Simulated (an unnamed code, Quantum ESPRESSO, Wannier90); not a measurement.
# Ballistic channels from Wannier functions: straight Be chain, spacing 2.00 Å, part 2 of 5

How many channels does the wire offer, and does a small Wannier basis get them right? The wire: straight Be chain, spacing 2.00 Å.

Quantum ESPRESSO 7.5 and Wannier90 3.1.0; plane-wave DFT, PBE, GBRV ultrasoft pseudopotentials; cross-check by the unnamed code with PAW datasets.

So far. Step 2 (SCF with pw.x): The run needed 11 iterations to bring the estimated error under 1e-07 Ry.

## Step 4: Neighbour list from wannier90 -pp

Level of this step: maximally localised Wannier functions and ballistic conductance; plane-wave DFT, PBE, GBRV ultrasoft pseudopotentials (Wannier90).

The .win file sets projections and windows: states in the frozen window are kept exactly, the outer window gives room to disentangle.

wan.win reads:

```
num_wann = 4
num_bands = 12
num_iter = 200
num_print_cycles = 20
conv_tol = 1e-8
conv_window = 5
guiding_centres = true
dis_num_iter = 1500
dis_conv_tol = 1e-8
dis_win_min = -13.4231
dis_win_max = 6.5769
dis_froz_max = -0.9231
search_shells = 120
fermi_energy = -2.4231

transport = true
transport_mode = bulk
one_dim_axis = z
dist_cutoff = 17.9
dist_cutoff_mode = one_dim
tran_win_min = -4.0
tran_win_max = 2.0
tran_energy_step = 0.02

bands_plot = true
bands_num_points = 96
begin kpoint_path
G 0.0 0.0 0.0 Z 0.0 0.0 0.5
end kpoint_path

begin projections
Be:s;p
end projections

begin unit_cell_cart
ang
  8.0000000000 0.0000000000 0.0000000000
  0.0000000000 8.0000000000 0.0000000000
  0.0000000000 0.0000000000 1.9995000000
end unit_cell_cart

begin atoms_frac
  Be 0.0000000000 0.0000000000 0.0000000000
end atoms_frac

mp_grid = 1 1 18
begin kpoints
  0.0 0.0 0.0000000000
  0.0 0.0 0.0555555556
  0.0 0.0 0.1111111111
  0.0 0.0 0.1666666667
  0.0 0.0 0.2222222222
  0.0 0.0 0.2777777778
  0.0 0.0 0.3333333333
  0.0 0.0 0.3888888889
  0.0 0.0 0.4444444444
  0.0 0.0 0.5000000000
  0.0 0.0 0.5555555556
  0.0 0.0 0.6111111111
  0.0 0.0 0.6666666667
  0.0 0.0 0.7222222222
  0.0 0.0 0.7777777778
  0.0 0.0 0.8333333333
  0.0 0.0 0.8888888889
  0.0 0.0 0.9444444444
end kpoints
```

Command:

```
$ OMP_NUM_THREADS=1 wannier90.x -pp wan > wan.pp.log
```

Log:

```text
+---------------------------------------------------+
             |                                                   |
             |                   WANNIER90                       |
             |                                                   |
             +---------------------------------------------------+
             |                                                   |
             |        Welcome to the Maximally-Localized         |
             |        Generalized Wannier Functions code         |
             |                             |
             |                                                   |
             |                                                   |
             |  Wannier90 Developer Group:                       |
             |    Giovanni Pizzi    (EPFL)                       |
             |    Valerio Vitale    (Cambridge)                  |
             |    David Vanderbilt  (Rutgers University)         |
             |    Nicola Marzari    (EPFL)                       |
             |    Ivo Souza         (Universidad del Pais Vasco) |
             |    Arash A. Mostofi  (Imperial College London)    |
             |    Jonathan R. Yates (University of Oxford)       |
             |                                                   |
             |  For the full list of Wannier90 3.x authors,      |
             |  please check the code documentation and the      |
             |  README on the GitHub page of the code            |
             |                                                   |
             |                                                   |
             |  Please cite                                      |
             |                                                   |
             |  [ref] "Wannier90 as a community code:            |
             |        new features and applications",            |
             |        G. Pizzi et al., J. Phys. Cond. Matt. 32,  |
             |        165902 (2020).                             |
             |            |
             |                                                   |
             |  in any publications arising from the use of      |
             |  this code. For the method please cite            |
             |                                                   |
             |  [ref] "Maximally Localized Generalised Wannier   |
             |         Functions for Composite Energy Bands"     |
             |         N. Marzari and D. Vanderbilt              |
             |         Phys. Rev. B 56 12847 (1997)              |
             |                                                   |
             |  [ref] "Maximally Localized Wannier Functions     |
             |         for Entangled Energy Bands"               |
             |         I. Souza, N. Marzari and D. Vanderbilt    |
             |         Phys. Rev. B 65 035109 (2001)             |
             |                                                   |
             |                                                   |
             | Copyright (c) 1996-2020                           |
             |        The Wannier90 Developer Group and          |
             |        individual contributors                    |
             |                                                   |
             |      Release: 3.1.0        5th March    2020      |
             |                                                   |
             | This program is free software; you can            |
             | redistribute it and/or modify it under the terms  |
             | of the GNU General Public License as published by |
             | the Free Software Foundation; either version 2 of |
             | the License, or (at your option) any later version|
             |                                                   |
             | This program is distributed in the hope that it   |
             | will be useful, but WITHOUT ANY WARRANTY; without |
             | even the implied warranty of MERCHANTABILITY or   |
             | FITNESS FOR A PARTICULAR PURPOSE. See the GNU     |
             | General Public License for more details.          |
             |                                                   |
             | You should have received a copy of the GNU General|
             | Public License along with this program; if not,   |
             | write to the Free Software Foundation, Inc.,      |
             | 675 Mass Ave, Cambridge, MA 02139, USA.           |
             |                                                   |
             +---------------------------------------------------+
[date or host left out]
             +---------------------------------------------------+

 ******************************************************************************
 * -> Using CODATA 2006 constant values                                       *
 *    (                      *
 * -> Using Bohr value from CODATA                                            *
 ******************************************************************************

 Running in serial (with parallel executable)

                                    ------
                                    SYSTEM
                                    ------

                              Lattice Vectors (Ang)
                    a_1     8.000000   0.000000   0.000000
                    a_2     0.000000   8.000000   0.000000
                    a_3     0.000000   0.000000   1.999500

                   Unit Cell Volume:     127.96800  (Ang^3)

                        Reciprocal-Space Vectors (Ang^-1)
                    b_1     0.785398   0.000000   0.000000
                    b_2     0.000000   0.785398   0.000000
                    b_3     0.000000   0.000000   3.142378

 *----------------------------------------------------------------------------*
 |   Site       Fractional Coordinate          Cartesian Coordinate (Ang)     |
 +----------------------------------------------------------------------------+
 | Be   1   0.00000   0.00000   0.00000   |    0.00000   0.00000   0.00000    |
 *----------------------------------------------------------------------------*
                                ------------
                                K-POINT GRID
                                ------------

             Grid size =  1 x  1 x 18      Total points =   18

 *---------------------------------- MAIN ------------------------------------*
 |  Number of Wannier Functions               :                 4             |
 |  Number of Objective Wannier Functions     :                 4             |
[...]
|  Write on-site energies <0n|H|0n> to file  :                 F             |
 |  Use guiding centre to control phases      :                 T             |
 |  Use phases for initial projections        :                 F             |
 |  Iterations before starting guiding centres:                 0             |
 |  Iterations between using guiding centres  :                 1             |
 *----------------------------------------------------------------------------*
 *------------------------------- DISENTANGLE --------------------------------*
 |  Using band disentanglement                :                 T             |
 |  Total number of iterations                :              1500             |
 |  Mixing ratio                              :             0.500             |
 |  Convergence tolerence                     :         1.000E-08             |
 |  Convergence window                        :                 3             |
 *----------------------------------------------------------------------------*
 *-------------------------------- PLOTTING ----------------------------------*
 |  Plotting interpolated bandstructure       :                 T             |
 |   Number of K-path sections                :                 1             |
 |   Divisions along first K-path section     :                96             |
 |   Output format                            :           gnuplot             |
 |   Output mode                              :               s-k             |
 *----------------------------------------------------------------------------*
 |   K-space path sections:                                                   |
 |    From: G       0.000  0.000  0.000     To: Z       0.000  0.000  0.500   |
 *----------------------------------------------------------------------------*
 *------------------------------- TRANSPORT ----------------------------------*
 |  Transport mode                            :              bulk             |
 |   Hamiltonian from external files          :                 F             |
 |   System extended in                       :                 z             |
 |   Centre of the unit cell to which WF are translated (fract. coords):      |
 |                                       0.000000,    0.000000,    0.000000   |
 |  Fermi energy (eV)                         :            -2.423             |
 *----------------------------------------------------------------------------*

 *---------------------------------- K-MESH ----------------------------------*
 +----------------------------------------------------------------------------+
 |                    Distance to Nearest-Neighbour Shells                    |
 |                    ------------------------------------                    |
 |          Shell             Distance (Ang^-1)          Multiplicity         |
 |          -----             -----------------          ------------         |
 |             1                   0.174577                      2            |
 |             2                   0.349153                      2            |
 |             3                   0.523730                      2            |
 |             4                   0.698306                      2            |
 |             5                   0.785398                      4            |
 |             6                   0.804567                      8            |
 |             7                   0.859510                      8            |
 |             8                   0.872883                      2            |
 |             9                   0.944004                      8            |
 |            10                   1.047459                      2            |
 |            11                   1.050943                      8            |
 |            12                   1.110721                      4            |
 |            13                   1.124356                      8            |
 |            14                   1.164306                      8            |
 |            15                   1.174212                      8            |
 |            16                   1.222036                      2            |
[...]
|           113                   2.916622                     16            |
 |           114                   2.932465                      8            |
 |           115                   2.936412                      8            |
 |           116                   2.938901                     16            |
 |           117                   2.963272                     16            |
 |           118                   2.967802                      2            |
 |           119                   3.005962                      8            |
 |           120                   3.009608                     16            |
 +----------------------------------------------------------------------------+
 | The b-vectors are chosen automatically                                     |
 | The following shells are used:   1,  5                                     |
 +----------------------------------------------------------------------------+
 |                        Shell   # Nearest-Neighbours                        |
 |                        -----   --------------------                        |
 |                          1               2                                 |
 |                          5               4                                 |
 +----------------------------------------------------------------------------+
 | Completeness relation is fully satisfied [Eq. (B1), PRB 56, 12847 (1997)]  |
 +----------------------------------------------------------------------------+
 |                  b_k Vectors (Ang^-1) and Weights (Ang^2)                  |
 |                  ----------------------------------------                  |
 |            No.         b_k(x)      b_k(y)      b_k(z)        w_b           |
 |            ---        --------------------------------     --------        |
 |             1         0.000000    0.000000    0.174577    16.405826        |
 |             2         0.000000    0.000000   -0.174577    16.405826        |
 |             3         0.785398    0.000000    0.000000     0.810569        |
 |             4         0.000000    0.785398    0.000000     0.810569        |
 |             5         0.000000   -0.785398    0.000000     0.810569        |
 |             6        -0.785398    0.000000    0.000000     0.810569        |
 +----------------------------------------------------------------------------+
 |                           b_k Directions (Ang^-1)                          |
 |                           -----------------------                          |
 |            No.           x           y           z                         |
 |            ---        --------------------------------                     |
 |             1         0.000000    0.000000    0.174577                     |
 |             2         0.785398    0.000000    0.000000                     |
 |             3         0.000000    0.785398    0.000000                     |
 +----------------------------------------------------------------------------+

 *============================================================================*

 Starting a new Wannier90 calculation ...

 Exiting... wan.nnkp written.
```

## Step 5: Overlaps and projections

pw2wannier90.x computes the overlaps between neighbouring k-points and the projections.

wan.p2w.in reads:

```
&inputpp
  prefix = 'nscf'
  outdir = './out'
  seedname = 'wan'
  write_mmn = .true.
  write_amn = .true.
  write_unk = .false.
/
```

Command:

```
$ OMP_NUM_THREADS=1 mpirun -n 2 pw2wannier90.x -in wan.p2w.in > wan.p2w.out
```

Log:

```text
[banner, memory and clock lines left out]
Program PW2WANNIER v.7.5 starts

          URL

     Reading nscf_save data

     ./out/nscf.save/

     IMPORTANT: XC functional enforced from input :
     Exchange-correlation= PBE
                           (   1   4   3   4   0   0   0)
     Any further DFT definition will be discarded
     Please, verify this is what you really want

     negative rho (up, down):  1.901E-03 0.000E+00
     Reading collected, re-writing distributed wavefunctions

      Spin CASE ( default = unpolarized )

  Wannier mode is: standalone

  -----------------
  *** Reading nnkp
  -----------------

  Checking info from wannier.nnkp file

  - Real lattice is ok
  - Reciprocal lattice is ok
  - K-points are ok
  - Number of wannier functions is ok (  4)
  - All guiding functions are given

  Projections:
    0.000000    0.000000    0.000000  0  1  1    1.000000
    0.000000    0.000000    0.000000  1  1  1    1.000000
    0.000000    0.000000    0.000000  1  2  1    1.000000
    0.000000    0.000000    0.000000  1  3  1    1.000000

  Reading data about k-point neighbours

  All neighbours are found

  Opening pp-files

  *** Compute  A projections

  Number of local k points =       18
       1       2       3       4       5       6       7       8       9      10
      11      12      13      14      15      16      17      18
  AMN calculated

  ---------------
  *** Compute  M
  ---------------

  Number of local k points =       18
       1       2       3       4       5       6       7       8       9      10
      11      12      13      14      15      16      17      18
  MMN calculated

  *** Orbital terms are not computed

  *** SHC terms are not computed

  ----------------
  *** Write bands
  ----------------

  *** Plot info is not printed

  *** Parity info is not printed

  ------------
  *** Stop pp
  ------------

     Internal routines:
```

[end of part 2 of 5]

[Logs are printed without paths, hosts, clocks, repeated set-up lines and the standing remarks that a program may print on its own settings, such as how far it seeks lower states.]

[Hosts, paths, dates, database ids (printed as entryN), source tags and the programs' standing remarks are cut or masked in the printed files.]

[Maps of the electrostatic potential energy from the unnamed code leave out the sawtooth potential of an applied field or a dipole correction, so their vacuum need not be flat; planar profiles and work functions include it.]
